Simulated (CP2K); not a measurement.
# Inner-shell spectrum of 2-aminooxazole, part 2 of 3

Where do the core excitations of 2-aminooxazole lie (C K edge), and which settings decide that?

CP2K 2026.2; core excitations of 2-aminooxazole by linear-response TDDFT with core-valence separation.

So far. Step 2 (Relaxing the start structure): The optimisation converged. Bond lengths (Å): N1–C2 1.374, C2–N3 1.307, C2–O6 1.369, N3–C4 1.398, C4–C5 1.357, C5–O6 1.398, N–H 1.015, C–H 1.081 to 1.085.

## Step 4: GW2X correction, C K edge

Level of this step: core excitations by linear-response TDDFT with core-valence separation, all-electron GAPW, PBEh(45%), GW2X correction of the core level (CP2K).

Changed: GW2X switched on. The orbitals of the earlier run with this functional and basis are copied in, so most of the SCF is skipped.

The input, run.inp:

```
&GLOBAL
  PROJECT mol
  RUN_TYPE ENERGY
  PRINT_LEVEL LOW
  PREFERRED_DIAG_LIBRARY SCALAPACK
&END GLOBAL
&FORCE_EVAL
  &DFT
    BASIS_SET_FILE_NAME EMSL_BASIS_SETS
    POTENTIAL_FILE_NAME POTENTIAL
    AUTO_BASIS RI_XAS MEDIUM
    CHARGE 0
    &MGRID
      CUTOFF 300
      REL_CUTOFF 50
      NGRIDS 5
    &END MGRID
    &QS
      METHOD GAPW
    &END QS
    &POISSON
      PERIODIC NONE
      PSOLVER WAVELET
    &END POISSON
    &SCF
      SCF_GUESS RESTART
      EPS_SCF 1.0E-07
      MAX_SCF 60
    &END SCF
    &XC
      &XC_FUNCTIONAL
        &HYB_GGA_XC_PBEH
          _BETA 0.45
        &END HYB_GGA_XC_PBEH
      &END XC_FUNCTIONAL
      &HF
        FRACTION 0.45
        &MEMORY
          MAX_MEMORY 4800
        &END MEMORY
      &END HF
    &END XC
    &XAS_TDP
      &DONOR_STATES
        DEFINE_EXCITED BY_INDEX
        ATOM_LIST 2 4 5
        STATE_TYPES 1s 1s 1s
        N_SEARCH 6
        LOCALIZE
      &END DONOR_STATES
      TAMM_DANCOFF T
      N_EXCITED 30
      GRID C 150 200
      &KERNEL
        RI_REGION 3
        &XC_FUNCTIONAL
          &HYB_GGA_XC_PBEH
            _BETA 0.45
          &END HYB_GGA_XC_PBEH
        &END XC_FUNCTIONAL
        &EXACT_EXCHANGE
          FRACTION 0.45
        &END EXACT_EXCHANGE
      &END KERNEL
      &GW2X
      &END GW2X
    &END XAS_TDP
    &LOCALIZE
    &END LOCALIZE
  &END DFT
  &SUBSYS
    &CELL
      ABC 13 13 13
      PERIODIC NONE
    &END CELL
    &TOPOLOGY
      &CENTER_COORDINATES
      &END CENTER_COORDINATES
    &END TOPOLOGY
    &COORD
      N     1.964821    0.097507   -0.309652
      C     0.613027   -0.056967   -0.117556
      N    -0.098815   -1.148135   -0.218233
      C    -1.409612   -0.706132   -0.015451
      C    -1.423005    0.632119    0.206131
      O    -0.100801    1.082698    0.139546
      H     2.389200    0.882408    0.174356
      H     2.484502   -0.770846   -0.230239
      H    -2.246647   -1.395281   -0.044884
      H    -2.172669    1.382630    0.415983
    &END COORD
    &KIND N
      BASIS_SET aug-cc-pVDZ
      POTENTIAL ALL
    &END KIND
    &KIND C
      BASIS_SET aug-cc-pVDZ
      POTENTIAL ALL
    &END KIND
    &KIND O
      BASIS_SET aug-cc-pVDZ
      POTENTIAL ALL
    &END KIND
    &KIND H
      BASIS_SET aug-cc-pVDZ
      POTENTIAL ALL
    &END KIND
  &END SUBSYS
&END FORCE_EVAL
```

Command:

```console
OMP_NUM_THREADS=2 cp2k.psmp -i run.inp -o run.out
```

Numbers of over 12 decimals in the logs are rounded to 6 here.

The log of the run:

```text
 [... SCF ...]
 Total energy:                                              -301.157708
 [...]
  # Start of calculations for donor state of type 1s for atom   4 of kind C
    The following localized MO(s) have been associated with the donor state(s)
    based on the overlap with the components of a minimal STO basis:
                                             Spin   MO index     overlap(sum)
                                                1          6          0.98981
    The next best overlap for spin 1 is 0.00000 for MO with index    1
    Mulliken population analysis retricted to the associated MO(s) yields:
                                                  Spin  MO index     charge
                                                     1         6      0.989
    - GW2X correction for donor MO with spin  1 and MO index    6:
                             iteration                convergence (eV)
                                     1                       11.311421
                                     2                        1.840555
                                     3                        0.020299
                                     4                        0.000002
      Final GW2X shift for this donor MO (eV):   5.927846
    Calculations done:
    First singlet XAS excitation energy (eV):                288.348340
    Ionization potentials for XPS (GW2X):                    292.612644
  # Start of calculations for donor state of type 1s for atom   5 of kind C
    The following localized MO(s) have been associated with the donor state(s)
    based on the overlap with the components of a minimal STO basis:
                                             Spin   MO index     overlap(sum)
                                                1          5          0.98980
    The next best overlap for spin 1 is 0.00000 for MO with index    1
    Mulliken population analysis retricted to the associated MO(s) yields:
                                                  Spin  MO index     charge
                                                     1         5      0.989
    - GW2X correction for donor MO with spin  1 and MO index    5:
                             iteration                convergence (eV)
[...]
Final GW2X shift for this donor MO (eV):   5.859772
    Calculations done:
    First singlet XAS excitation energy (eV):                288.839282
    Ionization potentials for XPS (GW2X):                    293.175813
  # Computing the RI 3-center Exchange integrals for batch    2(/   2) of 1 atoms of kind: C
  # Start of calculations for donor state of type 1s for atom   2 of kind C
    The following localized MO(s) have been associated with the donor state(s)
    based on the overlap with the components of a minimal STO basis:
                                             Spin   MO index     overlap(sum)
                                                1          4          1.00301
    The next best overlap for spin 1 is 0.00000 for MO with index    1
    Mulliken population analysis retricted to the associated MO(s) yields:
                                                  Spin  MO index     charge
                                                     1         4      1.004
    - GW2X correction for donor MO with spin  1 and MO index    4:
                             iteration                convergence (eV)
[...]
3                        0.017420
                                     4                        0.000002
      Final GW2X shift for this donor MO (eV):   5.781237
    Calculations done:
    First singlet XAS excitation energy (eV):                290.145968
    Ionization potentials for XPS (GW2X):                    295.209576
  !===========================================================================!
  !     End of TDDFPT driven X-rays absorption spectroscopy calculations      !
  !===========================================================================!
 ENERGY| Total FORCE_EVAL ( QS ) energy [hartree]           -299.702920
```

Elapsed: 30 s, on 2 threads of Arm Neoverse V1, shared host; peak memory 1.8 GiB.

The closing ENERGY line (-299.703 Ha) differs from the SCF total energy (-301.158 Ha); it is printed after the GW2X step and isn't used here.

Against PBEh(45%) in aug-cc-pVDZ, the leading lines move by +5.78 eV (C2, to 290.15), +5.93 eV (C4, to 288.35) and +5.86 eV (C5, to 288.84).

```csv
atom,GW2X shift (eV),core ionisation energy (eV),leading line (eV),term value (eV)
C2,5.78,295.21,290.15,5.06
C4,5.93,292.61,288.35,4.26
C5,5.86,293.18,288.84,4.34
```

## Step 5: Another functional, C K edge

Changed: functional from PBEh(45%) to PBE0.

The input, run.inp:

```
&GLOBAL
  PROJECT mol
  RUN_TYPE ENERGY
  PRINT_LEVEL LOW
  PREFERRED_DIAG_LIBRARY SCALAPACK
&END GLOBAL
&FORCE_EVAL
  &DFT
    BASIS_SET_FILE_NAME EMSL_BASIS_SETS
    POTENTIAL_FILE_NAME POTENTIAL
    AUTO_BASIS RI_XAS MEDIUM
    CHARGE 0
    &MGRID
      CUTOFF 300
      REL_CUTOFF 50
      NGRIDS 5
    &END MGRID
    &QS
      METHOD GAPW
    &END QS
    &POISSON
      PERIODIC NONE
      PSOLVER WAVELET
    &END POISSON
    &SCF
      SCF_GUESS ATOMIC
      EPS_SCF 1.0E-07
      MAX_SCF 60
    &END SCF
    &XC
      &XC_FUNCTIONAL
        &HYB_GGA_XC_PBEH
        &END HYB_GGA_XC_PBEH
      &END XC_FUNCTIONAL
      &HF
        FRACTION 0.25
        &MEMORY
          MAX_MEMORY 4800
        &END MEMORY
      &END HF
    &END XC
    &XAS_TDP
      &DONOR_STATES
        DEFINE_EXCITED BY_INDEX
        ATOM_LIST 2 4 5
        STATE_TYPES 1s 1s 1s
        N_SEARCH 6
        LOCALIZE
      &END DONOR_STATES
      TAMM_DANCOFF T
      N_EXCITED 30
      GRID C 150 200
      &KERNEL
        RI_REGION 3
        &XC_FUNCTIONAL
          &HYB_GGA_XC_PBEH
          &END HYB_GGA_XC_PBEH
        &END XC_FUNCTIONAL
        &EXACT_EXCHANGE
          FRACTION 0.25
        &END EXACT_EXCHANGE
      &END KERNEL
    &END XAS_TDP
    &LOCALIZE
    &END LOCALIZE
  &END DFT
  &SUBSYS
    &CELL
      ABC 13 13 13
      PERIODIC NONE
    &END CELL
    &TOPOLOGY
      &CENTER_COORDINATES
      &END CENTER_COORDINATES
    &END TOPOLOGY
    &COORD
      N     1.964821    0.097507   -0.309652
      C     0.613027   -0.056967   -0.117556
      N    -0.098815   -1.148135   -0.218233
      C    -1.409612   -0.706132   -0.015451
      C    -1.423005    0.632119    0.206131
      O    -0.100801    1.082698    0.139546
      H     2.389200    0.882408    0.174356
      H     2.484502   -0.770846   -0.230239
      H    -2.246647   -1.395281   -0.044884
      H    -2.172669    1.382630    0.415983
    &END COORD
    &KIND N
      BASIS_SET aug-cc-pVDZ
      POTENTIAL ALL
    &END KIND
    &KIND C
      BASIS_SET aug-cc-pVDZ
      POTENTIAL ALL
    &END KIND
    &KIND O
      BASIS_SET aug-cc-pVDZ
      POTENTIAL ALL
    &END KIND
    &KIND H
      BASIS_SET aug-cc-pVDZ
      POTENTIAL ALL
    &END KIND
  &END SUBSYS
&END FORCE_EVAL
```

The log of the run:

```text
 [... SCF ...]
 Total energy:                                              -301.147405
 [...]
  # Start of calculations for donor state of type 1s for atom   4 of kind C
    The following localized MO(s) have been associated with the donor state(s)
    based on the overlap with the components of a minimal STO basis:
                                             Spin   MO index     overlap(sum)
                                                1          6          0.98781
[...]
Mulliken population analysis retricted to the associated MO(s) yields:
                                                  Spin  MO index     charge
                                                     1         4      1.005
    Calculations done:
    First singlet XAS excitation energy (eV):                279.225440
  !===========================================================================!
  !     End of TDDFPT driven X-rays absorption spectroscopy calculations      !
  !===========================================================================!
 ENERGY| Total FORCE_EVAL ( QS ) energy [hartree]           -301.147405
```

Run time: 74 s. Hardware: 2 threads; peak memory 1.8 GiB; 2.1 min of CPU time.

Against PBEh(45%) in aug-cc-pVDZ, the leading lines move by -5.14 eV (C2, to 279.23), -5.47 eV (C4, to 276.95) and -5.53 eV (C5, to 277.45); the strength of C2's goes from 0.0714 to 0.0561. The next line of C2 over the strength cut lies 2.10 eV higher, against 3.98.

## Step 6: GW2X on another functional, C K edge

Changed: functional from PBEh(45%) to PBE0 and GW2X switched on. The orbitals of the earlier run with this functional and basis are copied in, so most of the SCF is skipped.

The input, run.inp:

```
&GLOBAL
  PROJECT mol
  RUN_TYPE ENERGY
  PRINT_LEVEL LOW
  PREFERRED_DIAG_LIBRARY SCALAPACK
&END GLOBAL
&FORCE_EVAL
  &DFT
    BASIS_SET_FILE_NAME EMSL_BASIS_SETS
    POTENTIAL_FILE_NAME POTENTIAL
    AUTO_BASIS RI_XAS MEDIUM
    CHARGE 0
    &MGRID
      CUTOFF 300
      REL_CUTOFF 50
      NGRIDS 5
    &END MGRID
    &QS
      METHOD GAPW
    &END QS
    &POISSON
      PERIODIC NONE
      PSOLVER WAVELET
    &END POISSON
    &SCF
      SCF_GUESS RESTART
      EPS_SCF 1.0E-07
      MAX_SCF 60
    &END SCF
    &XC
      &XC_FUNCTIONAL
        &HYB_GGA_XC_PBEH
        &END HYB_GGA_XC_PBEH
      &END XC_FUNCTIONAL
      &HF
        FRACTION 0.25
        &MEMORY
          MAX_MEMORY 4800
        &END MEMORY
      &END HF
    &END XC
    &XAS_TDP
      &DONOR_STATES
        DEFINE_EXCITED BY_INDEX
        ATOM_LIST 2 4 5
        STATE_TYPES 1s 1s 1s
        N_SEARCH 6
        LOCALIZE
      &END DONOR_STATES
      TAMM_DANCOFF T
      N_EXCITED 30
      GRID C 150 200
      &KERNEL
        RI_REGION 3
        &XC_FUNCTIONAL
          &HYB_GGA_XC_PBEH
          &END HYB_GGA_XC_PBEH
        &END XC_FUNCTIONAL
        &EXACT_EXCHANGE
          FRACTION 0.25
        &END EXACT_EXCHANGE
      &END KERNEL
      &GW2X
      &END GW2X
    &END XAS_TDP
    &LOCALIZE
    &END LOCALIZE
  &END DFT
  &SUBSYS
    &CELL
      ABC 13 13 13
      PERIODIC NONE
    &END CELL
    &TOPOLOGY
      &CENTER_COORDINATES
      &END CENTER_COORDINATES
    &END TOPOLOGY
    &COORD
      N     1.964821    0.097507   -0.309652
      C     0.613027   -0.056967   -0.117556
      N    -0.098815   -1.148135   -0.218233
      C    -1.409612   -0.706132   -0.015451
      C    -1.423005    0.632119    0.206131
      O    -0.100801    1.082698    0.139546
      H     2.389200    0.882408    0.174356
      H     2.484502   -0.770846   -0.230239
      H    -2.246647   -1.395281   -0.044884
      H    -2.172669    1.382630    0.415983
    &END COORD
    &KIND N
      BASIS_SET aug-cc-pVDZ
      POTENTIAL ALL
    &END KIND
    &KIND C
      BASIS_SET aug-cc-pVDZ
      POTENTIAL ALL
    &END KIND
    &KIND O
      BASIS_SET aug-cc-pVDZ
      POTENTIAL ALL
    &END KIND
    &KIND H
      BASIS_SET aug-cc-pVDZ
      POTENTIAL ALL
    &END KIND
  &END SUBSYS
&END FORCE_EVAL
```

The log of the run:

```text
 [... SCF ...]
 Total energy:                                              -301.147405
 [...]
  # Start of calculations for donor state of type 1s for atom   4 of kind C
    The following localized MO(s) have been associated with the donor state(s)
    based on the overlap with the components of a minimal STO basis:
                                             Spin   MO index     overlap(sum)
                                                1          6          0.98781
[...]
4                        0.000002
      Final GW2X shift for this donor MO (eV):  12.886807
    Calculations done:
    First singlet XAS excitation energy (eV):                292.112248
    Ionization potentials for XPS (GW2X):                    294.738896
  !===========================================================================!
  !     End of TDDFPT driven X-rays absorption spectroscopy calculations      !
  !===========================================================================!
 ENERGY| Total FORCE_EVAL ( QS ) energy [hartree]           -299.688822
```

Run time: 30 s. Hardware: 2 threads; peak memory 1.8 GiB; 52 s of CPU time.

The closing ENERGY line (-299.689 Ha) differs from the SCF total energy (-301.147 Ha); it is printed after the GW2X step and isn't used here.

Against PBEh(45%) in aug-cc-pVDZ, the leading lines move by +7.74 eV (C2, to 292.11), +7.65 eV (C4, to 290.07) and +7.51 eV (C5, to 290.49). The next line of C2 over the strength cut lies 2.10 eV higher, against 3.98.

```csv
atom,GW2X shift (eV),core ionisation energy (eV),leading line (eV),term value (eV)
C2,12.89,294.74,292.11,2.63
C4,13.12,292.37,290.07,2.30
C5,13.04,292.92,290.49,2.43
```

[end of part 2 of 3]

[Banner, clock and machine lines of the logs are left out without a mark of their own.]

[Logs are printed without paths, hosts, clocks, repeated set-up lines and the standing remarks that a program may print on its own settings, such as how far it seeks lower states.]

[Hosts, paths, dates, database ids (printed as entryN), source tags and the programs' standing remarks are cut or masked in the printed files.]
